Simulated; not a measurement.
# How the conductance of Rh/BeO/Rh changes with thickness

Wanted: T(E), the conductance and its decay constant for Rh/BeO/Rh. Both electrodes are Rh fcc(111); the barrier is BeO wurtzite(0001) (whole bilayers). In the first transport cell, after relaxation, the nearest pair of electrode and barrier is Rh–O at 2.14 Å, along the normal, at the lower face and Rh–Be at 2.49 Å, along the normal, at the upper one. All share a net of side 2.709 Å, which strains the lower electrode by +0.0 % and the barrier by +0.0 %, against typed lattice constants near PBE's. The first steps treat the bulk electrodes alone.

Program: an electronic-structure code. Level of theory: PBE DFT, plane waves, PAW files, in the first sound run; inputs show where later runs differ. Results are calculated unless marked as measured.

### 1. The structure

It takes space group Fm-3m (No. 225, cubic). Conventional cell: a = 3.830 Å, b = 3.830 Å, c = 3.830 Å, α = 90.00°, β = 90.00°, γ = 90.00°. Nearest to Rh lie 12 Rh at 2.71 Å.

As a file:

```cif
data_structure
_symmetry_space_group_name_H-M 'Fm-3m'
_symmetry_Int_Tables_number 225
_cell_length_a 3.8305
_cell_length_b 3.8305
_cell_length_c 3.8305
_cell_angle_alpha 90.000
_cell_angle_beta 90.000
_cell_angle_gamma 90.000
_cell_volume 56.20
loop_
_atom_site_label
_atom_site_type_symbol
_atom_site_symmetry_multiplicity
_atom_site_Wyckoff_symbol
_atom_site_fract_x
_atom_site_fract_y
_atom_site_fract_z
_atom_site_occupancy
Rh1 Rh 4 a 0.00000 0.00000 0.00000 1
```

### 2. Layer spacing of the electrode

The electrode is held to the junction's net and relaxed along the normal; its spacing is used for the ideal lead layers.

File input.yaml:

```yaml
crystal:
  lattice:
    - [2.709, 0.0, 0.0]
    - [-1.3545, 2.3460628189, 0.0]
    - [0.0, 0.0, 6.6324154088]
  atoms:
    - { symbol: Rh, position: [0.0, 0.0, 0.0] }
    - { symbol: Rh, position: [0.3333333333, 0.6666666667, 0.3333333333] }
    - { symbol: Rh, position: [0.6666666667, 0.3333333333, 0.6666666667] }
kpoints:
  mp_grid: { grid: [18, 18, 5] }
scf:
  occupations: { method: fermi_dirac, width: 0.1 }
  max_iter: 150
hamiltonian:
  xc: pbe
relax:
  f_tol: 0.01
  max_steps: 40
  cell: { fix: [a, b, angles] }
```

The run is started by

```bash
> dft run input.yaml --threads 4 --pin off --max-ram 10240MiB --backend cpu --events-out ev --progress --plain --runs-dir out
```

Numbers of over 12 decimals in the logs are rounded to 6 here.

Log:

```text
Engine: dft, aarch64-unknown-linux-gnu
Pseudopotentials: kind: paw
Pseudopotential: Rh, paw, valence charge 17, recommended cutoff 420 eV (normal), Rh.paw
Functional definition: PBE
  parameter kappa = 0.804
  parameter beta = 0.066725
  exchange = pbe_x(kappa = kappa, mu = beta*pi^2/3)
  correlation = pbe_c(beta = beta)
Crystal: 3 atoms, lattice volume = 42.152 Å³
Basis set: ecut = 420 eV, 845 PW (Γ), exchange–correlation on 40×40×90 points (8 copies of the dense FFT grid, shifted against one another)
Bands: 31, of which v1, the nominal top of the filled ones, is band 26 counted from 1 (25 counted from 0)
Symmetry: 36 space group operations
Space group: R-3m (ITA 166), of the structure as read, at distance tolerance 3.5e-5 Å
k-points: 165 of 1620
Non-local potential: Rh, projectors of the file, l = 0: 3, l = 1: 2, l = 2: 2, l = 3: 1
PAW form: soft (Blöchl's): semilocal exchange-correlation on the pseudo side does not see the compensation charge
PAW one-centre angular grid: Rh, 590 points (default); XC on 64 Gauss nodes
Initial density: superposition of atomic densities (neutral atoms: chi_scale 0, normalization atom), corrected by the library's trained network
Initial wavefunctions: pseudopotential atomic-orbital guess
Functional: x = pbe(κ = 0.804, μ = 0.219515), c = pbe(β = 0.066725)
SCF iter   1: F=—  HF=-19208.729586 eV  |F-HF|=—  |Δ(HF+E_count)|=         —  Δρ=2.81e-3  dr2=1.05e-3  ethr=1.77e-3  ⟨swp⟩=5.0  Hψ=17221  notcnv=0
preconditioner: auto → Kerker (q_TF=auto, 2.816 Å⁻¹)  [metal: Δε(μ)=0.011 eV  Ē_g=6.673 eV  σ=0.100 eV  W_gap=0.03  n_scr=10 (ndim 8)  ℏωp=29.7 eV  f_vac=0.000  D(μ)=4.27/eV (n_scr^D=50)]
SCF iter   2: F=—  HF=-19208.732332 eV  |F-HF|=—  |Δ(HF+E_count)|=   2.75e-3  Δρ=1.52e-3  dr2=2.41e-4  ethr=2.05e-6  ⟨swp⟩=2.6  Hψ=11163  notcnv=0
SCF iter   3: F=—  HF=-19208.732548 eV  |F-HF|=—  |Δ(HF+E_count)|=   2.16e-4  Δρ=3.34e-4  dr2=2.35e-5  ethr=4.73e-7  ⟨swp⟩=2.0  Hψ=7223  notcnv=0
SCF iter   4: F=—  HF=-19208.732504 eV  |F-HF|=—  |Δ(HF+E_count)|=   4.41e-5  Δρ=7.21e-5  dr2=1.24e-6  ethr=4.61e-8  ⟨swp⟩=2.1  Hψ=6756  notcnv=0
iter 5 did not close the SCF: its close was put off for the readings that it lacked (scf_convergence_deferred on its scf_iter line)
SCF iter   5: F=-19208.732504 eV  HF=-19208.732504 eV  |F-HF|=1.51e-8  |Δ(HF+E_count)|=   2.19e-8  Δρ=1.29e-5  dr2=4.29e-8  ethr=2.42e-9  ⟨swp⟩=2.0  Hψ=7136  notcnv=0
SCF iter   6: F=-19208.732504 eV  HF=-19208.732504 eV  |F-HF|=1.27e-9  |Δ(HF+E_count)|=   1.74e-8  Δρ=3.38e-6  dr2=3.30e-9  ethr=8.40e-11  ⟨swp⟩=1.7  Hψ=15617  notcnv=0
SCF 1 converged in 6 iterations: F = -19208.732504 eV  dr2 = 3.30e-9
  greatest PAW one-centre occupation: 1.000 electrons in one spin orbital (limit 2), on the Rh atom at site 2 (counted from 0), in its partial waves of l = 0
relax step   1: F+E_penalty+E_count = -19208.73250365 eV  Δ(F+E_penalty+E_count) = +0.000e0 eV  max|allowed force component| = 5.335e-27 eV/Å  Δτ_max = 0.0000 Å  P = +0.319 GPa  Ω = 42.152 Å³  fix = [a, b, alpha, beta, gamma]  reactions: a +0.241, b +0.241 GPa  (6 SCF iters, dr2 threshold 1.00e-7 eV, accepted)
Crystal: 3 atoms, lattice volume = 42.221 Å³
Initial density: handed on by an earlier stage of this run
Initial wavefunctions: those handed on with the density
iter 1 solved again at ethr=5.62e-8 eV; its pass at ethr=3.10e-3 eV (dr2=2.87e-5 eV) is discarded
SCF iter   1: F=—  HF=-19208.732539 eV  |F-HF|=—  |Δ(HF+E_count)|=         —  Δρ=3.01e-4  dr2=1.50e-5  ethr=5.62e-8  ⟨swp⟩=2.8  Hψ=22939  notcnv=0
preconditioner: auto → Kerker (q_TF=auto, 2.816 Å⁻¹)  [metal: Δε(μ)=0.013 eV  Ē_g=6.659 eV  σ=0.100 eV  W_gap=0.03  n_scr=10 (ndim 8)  ℏωp=29.7 eV  f_vac=0.000  D(μ)=4.27/eV (n_scr^D=50)]
SCF iter   2: F=—  HF=-19208.732487 eV  |F-HF|=—  |Δ(HF+E_count)|=   5.20e-5  Δρ=1.44e-4  dr2=3.51e-6  ethr=2.93e-8  ⟨swp⟩=1.6  Hψ=6546  notcnv=0
iter 3 did not close the SCF: its close was put off for the readings that it lacked (scf_convergence_deferred on its scf_iter line)
SCF iter   3: F=-19208.732487 eV  HF=-19208.732487 eV  |F-HF|=1.78e-9  |Δ(HF+E_count)|=   4.44e-7  Δρ=2.53e-5  dr2=1.34e-7  ethr=6.88e-9  ⟨swp⟩=2.4  Hψ=7792  notcnv=0
iter 4 did not close the SCF: its close was put off for the readings that it lacked (scf_convergence_deferred on its scf_iter line)
SCF iter   4: F=-19208.732487 eV  HF=-19208.732487 eV  |F-HF|=2.04e-10  |Δ(HF+E_count)|=   1.22e-8  Δρ=5.88e-6  dr2=5.38e-9  ethr=2.62e-10  ⟨swp⟩=2.4  Hψ=7781  notcnv=0
iter 5 did not close the SCF: its close was put off for the readings that it lacked (scf_convergence_deferred on its scf_iter line)
SCF iter   5: F=-19208.732487 eV  HF=-19208.732487 eV  |F-HF|=5.82e-11  |Δ(HF+E_count)|=  4.77e-10  Δρ=2.00e-6  dr2=7.12e-10  ethr=1.06e-11  ⟨swp⟩=1.3  Hψ=6128  notcnv=0
SCF iter   6: F=-19208.732487 eV  HF=-19208.732487 eV  |F-HF|=2.18e-11  |Δ(HF+E_count)|=  1.09e-10  Δρ=6.59e-7  dr2=5.99e-11  ethr=1.40e-12  ⟨swp⟩=1.0  Hψ=15003  notcnv=0
SCF 2 converged in 6 iterations: F = -19208.732487 eV  dr2 = 5.99e-11
relax step   2: F+E_penalty+E_count = -19208.73248668 eV  Δ(F+E_penalty+E_count) = +1.697e-5 eV  max|allowed force component| = 1.202e-28 eV/Å  Δτ_max = 0.0000 Å  P = -0.097 GPa  Ω = 42.221 Å³  energy of the carried Pulay correction = -4.690e-5 eV  fix = [a, b, alpha, beta, gamma]  reactions: a +0.022, b +0.022 GPa  (6 SCF iters, dr2 threshold 3.00e-7 eV, accepted)
Crystal: 3 atoms, lattice volume = 42.193 Å³
iter 1 solved again at ethr=1.02e-8 eV; its pass at ethr=3.10e-3 eV (dr2=5.21e-6 eV) is discarded
SCF iter   1: F=—  HF=-19208.732584 eV  |F-HF|=—  |Δ(HF+E_count)|=         —  Δρ=1.25e-4  dr2=2.65e-6  ethr=1.02e-8  ⟨swp⟩=2.7  Hψ=22699  notcnv=0
preconditioner: auto → Kerker (q_TF=auto, 2.816 Å⁻¹)  [metal: Δε(μ)=0.014 eV  Ē_g=6.665 eV  σ=0.100 eV  W_gap=0.04  n_scr=10 (ndim 8)  ℏωp=29.7 eV  f_vac=0.000  D(μ)=4.26/eV (n_scr^D=50)]
SCF iter   2: F=—  HF=-19208.732536 eV  |F-HF|=—  |Δ(HF+E_count)|=   4.82e-5  Δρ=5.97e-5  dr2=6.06e-7  ethr=5.19e-9  ⟨swp⟩=1.8  Hψ=6735  notcnv=0
iter 3 did not close the SCF: its close was put off for the readings that it lacked (scf_convergence_deferred on its scf_iter line)
SCF iter   3: F=-19208.732536 eV  HF=-19208.732536 eV  |F-HF|=1.46e-10  |Δ(HF+E_count)|=   7.79e-8  Δρ=1.06e-5  dr2=2.31e-8  ethr=1.19e-9  ⟨swp⟩=2.3  Hψ=7640  notcnv=0
iter 4 did not close the SCF: its close was put off for the readings that it lacked (scf_convergence_deferred on its scf_iter line)
SCF iter   4: F=-19208.732536 eV  HF=-19208.732536 eV  |F-HF|=5.09e-11  |Δ(HF+E_count)|=   2.19e-9  Δρ=2.20e-6  dr2=7.59e-10  ethr=4.53e-11  ⟨swp⟩=2.4  Hψ=8022  notcnv=0
iter 5 did not close the SCF: its close was put off for the readings that it lacked (scf_convergence_deferred on its scf_iter line)
SCF iter   5: F=-19208.732536 eV  HF=-19208.732536 eV  |F-HF|=3.64e-12  |Δ(HF+E_count)|=  9.46e-11  Δρ=7.27e-7  dr2=1.00e-10  ethr=1.49e-12  ⟨swp⟩=1.7  Hψ=7453  notcnv=0
SCF iter   6: F=-19208.732536 eV  HF=-19208.732536 eV  |F-HF|=3.64e-12  |Δ(HF+E_count)|=  7.28e-12  Δρ=2.24e-7  dr2=7.00e-12  ethr=1.00e-12  ⟨swp⟩=1.0  Hψ=10890  notcnv=0
SCF 3 converged in 6 iterations: F = -19208.732536 eV  dr2 = 7.00e-12
relax step   3: F+E_penalty+E_count = -19208.73253571 eV  Δ(F+E_penalty+E_count) = -4.903e-5 eV  max|allowed force component| = 1.387e-27 eV/Å  Δτ_max = 0.0000 Å  P = +0.074 GPa  Ω = 42.193 Å³  energy of the carried Pulay correction = -2.756e-5 eV  fix = [a, b, alpha, beta, gamma]  reactions: a +0.112, b +0.112 GPa  (6 SCF iters, dr2 threshold 2.78e-7 eV, accepted)
Initial wavefunctions: pseudopotential atomic-orbital guess (no wavefunctions were taken with the density)
iter 1 solved again at ethr=2.89e-8 eV; its pass at ethr=3.10e-3 eV (dr2=1.47e-5 eV) is discarded
SCF iter   1: F=—  HF=-19208.732565 eV  |F-HF|=—  |Δ(HF+E_count)|=         —  Δρ=2.17e-4  dr2=4.10e-7  ethr=2.89e-8  ⟨swp⟩=3.1  Hψ=31320  notcnv=0
preconditioner: auto → Kerker (q_TF=auto, 2.816 Å⁻¹)  [metal: Δε(μ)=0.014 eV  Ē_g=6.665 eV  σ=0.100 eV  W_gap=0.03  n_scr=10 (ndim 8)  ℏωp=29.7 eV  f_vac=0.000  D(μ)=4.26/eV (n_scr^D=50)]
SCF iter   2: F=—  HF=-19208.732553 eV  |F-HF|=—  |Δ(HF+E_count)|=   1.21e-5  Δρ=1.11e-4  dr2=1.06e-7  ethr=8.05e-10  ⟨swp⟩=1.2  Hψ=5289  notcnv=0
SCF iter   3: F=—  HF=-19208.732565 eV  |F-HF|=—  |Δ(HF+E_count)|=   1.16e-5  Δρ=9.67e-7  dr2=1.34e-10  ethr=2.08e-10  ⟨swp⟩=1.0  Hψ=5115  notcnv=0
iter 4 did not close the SCF: its close was put off for the readings that it lacked (scf_convergence_deferred on its scf_iter line)
SCF iter   4: F=-19208.732565 eV  HF=-19208.732565 eV  |F-HF|=7.28e-12  |Δ(HF+E_count)|=  8.73e-11  Δρ=3.89e-7  dr2=2.48e-11  ethr=1.00e-12  ⟨swp⟩=2.0  Hψ=6788  notcnv=0
iter 5 did not close the SCF: its close was put off for the readings that it lacked (scf_convergence_deferred on its scf_iter line)
SCF iter   5: F=-19208.732565 eV  HF=-19208.732565 eV  |F-HF|=0.00e0  |Δ(HF+E_count)|=    0.00e0  Δρ=6.61e-8  dr2=8.24e-13  ethr=1.00e-12  ⟨swp⟩=1.0  Hψ=5115  notcnv=0
iter 6 did not close the SCF: its close was put off for the readings that it lacked (scf_convergence_deferred on its scf_iter line)
SCF iter   6: F=-19208.732565 eV  HF=-19208.732565 eV  |F-HF|=3.64e-12  |Δ(HF+E_count)|=  3.64e-12  Δρ=1.29e-8  dr2=1.63e-14  ethr=1.00e-12  ⟨swp⟩=1.0  Hψ=5115  notcnv=0
iter 7 did not close the SCF: its close was put off for the readings that it lacked (scf_convergence_deferred on its scf_iter line)
SCF iter   7: F=-19208.732565 eV  HF=-19208.732565 eV  |F-HF|=0.00e0  |Δ(HF+E_count)|=  3.64e-12  Δρ=4.65e-9  dr2=2.84e-15  ethr=1.00e-12  ⟨swp⟩=1.0  Hψ=5115  notcnv=0
SCF iter   8: F=-19208.732565 eV  HF=-19208.732565 eV  |F-HF|=0.00e0  |Δ(HF+E_count)|=    0.00e0  Δρ=7.88e-10  dr2=1.23e-16  ethr=1.00e-12  ⟨swp⟩=2.0  Hψ=14037  notcnv=0
SCF 4 converged in 8 iterations: F = -19208.732565 eV  dr2 = 1.23e-16
relax step   4: F+E_penalty+E_count = -19208.73256467 eV  Δ(F+E_penalty+E_count) = -2.896e-5 eV  max|allowed force component| = 7.480e-29 eV/Å  Δτ_max = 0.0000 Å  P = +0.074 GPa  Ω = 42.193 Å³  fix = [a, b, alpha, beta, gamma]  reactions: a +0.111, b +0.111 GPa  stress off target by 2.08e-3 GPa on what of the cell is left free  SCF on the basis re-selected at this cell (its energy is not comparable with the rows above)  (8 SCF iters)
basis re-selected at this cell: Δ(F+E_penalty+E_count) = -2.896e-5 eV, ΔP = -0.000 GPa vs the last step (what re-selecting the basis moved, of the pressure what is left beyond the Pulay correction that the steps carried, after the strain that the cell walked since its last selection, with what the two solves' SCF thresholds leave and, on support functions, any second-order correction that the steps lacked; it is no m [...]
SCF converged after 8 iterations
Free energy (F): -19208.732565 eV
Harris-Foulkes:  -19208.732565 eV  (|F-HF|=0.00e0)
Internal energy: -19208.591395 eV  (E = F + TS)
E sigma→0 (E₀):  -19208.661980 eV
Entropy (-TS):   -0.141170 eV (-47.057 meV/atom)
Fermi energy:    21.739725 eV
--- Per-component energies (eV) ---
  E_band       = -284.028448
  E_kinetic    = 1718.352270
  E_local      = -4773.239988  (includes V_loc(G=0)·N_el)
  E_nonlocal   = 1063.684185
  E_hartree    = 1677.657431
  E_xc         = -665.237561
  E_vxc        = -835.082724  (∫ρ·V_xc dr)
  E_paw        = -10760.586946  (= ΣΔE_a)
  E_vpaw       = -813.059671  (= ΣTr[D̂ρ^β])
  E_aug_tail   = 0.002618  (compensation charges beyond the density's cutoff)
  E_ewald      = -7469.223404
  E_smearing   = -0.141170  (= −TS)
  E_closure    = -0.000000  (closes the sum)
  Σ components = -19208.732565   (vs F -19208.732565, Δ=0.00e0)
--- Forces (eV/Å), atoms counted from 1 ---
  atom   1  Rh    -0.00000000     0.00000000    -0.00000000
  atom   2  Rh     0.00000000     0.00000000    -0.00000000
  atom   3  Rh     0.00000000     0.00000000     0.00000000
  max |Σ_I F_I| component: 2.17e-29 eV/Å
--- Stress (GPa, compression-positive) ---
        0.111357      -0.000000      -0.000000
       -0.000000       0.111357      -0.000000
       -0.000000      -0.000000      -0.002083
  P = ⅓ Tr σ = 0.0735 GPa (0.735 kbar)
--- Relaxed structure (3 steps of the walk, 3 accepted, 1 SCFs on fresh bases) ---
  F+E_penalty+E_count = -19208.73256467 eV   max|allowed force component| = 7.480e-29 eV/Å   (the final SCF, on the basis selected at the relaxed cell)
  cell:  # Å, volume = 42.1926 Å³
    - [2.709000, 0, 0]
    - [-1.354500, 2.346063, 0]
    - [0, 0, 6.638772]
  atoms:
    - { symbol: Rh, position: [0, 0, 0] }
    - { symbol: Rh, position: [0.333333, 0.666667, 0.333333] }
    - { symbol: Rh, position: [0.666667, 0.333333, 0.666667] }
```

Elapsed: 8.3 s, on 4 threads of Arm Neoverse V1, shared host; peak memory 0.39 GiB.

Little changed from the start: no atom moved by 0.005 Å and no cell edge by 0.1 %.

Numbers from this step:

```
free energy  : -19208.7326 eV
Fermi energy : 21.74 eV
pressure     : 0.07354 GPa
```

(Part 1 of 6 ends here.)

[Logs are printed without paths, hosts, clocks, repeated set-up lines and the standing remarks that a program may print on its own settings, such as how far it seeks lower states.]

[Hosts, paths, dates, database ids (printed as entryN), source tags and the programs' standing remarks are cut or masked in the printed files.]
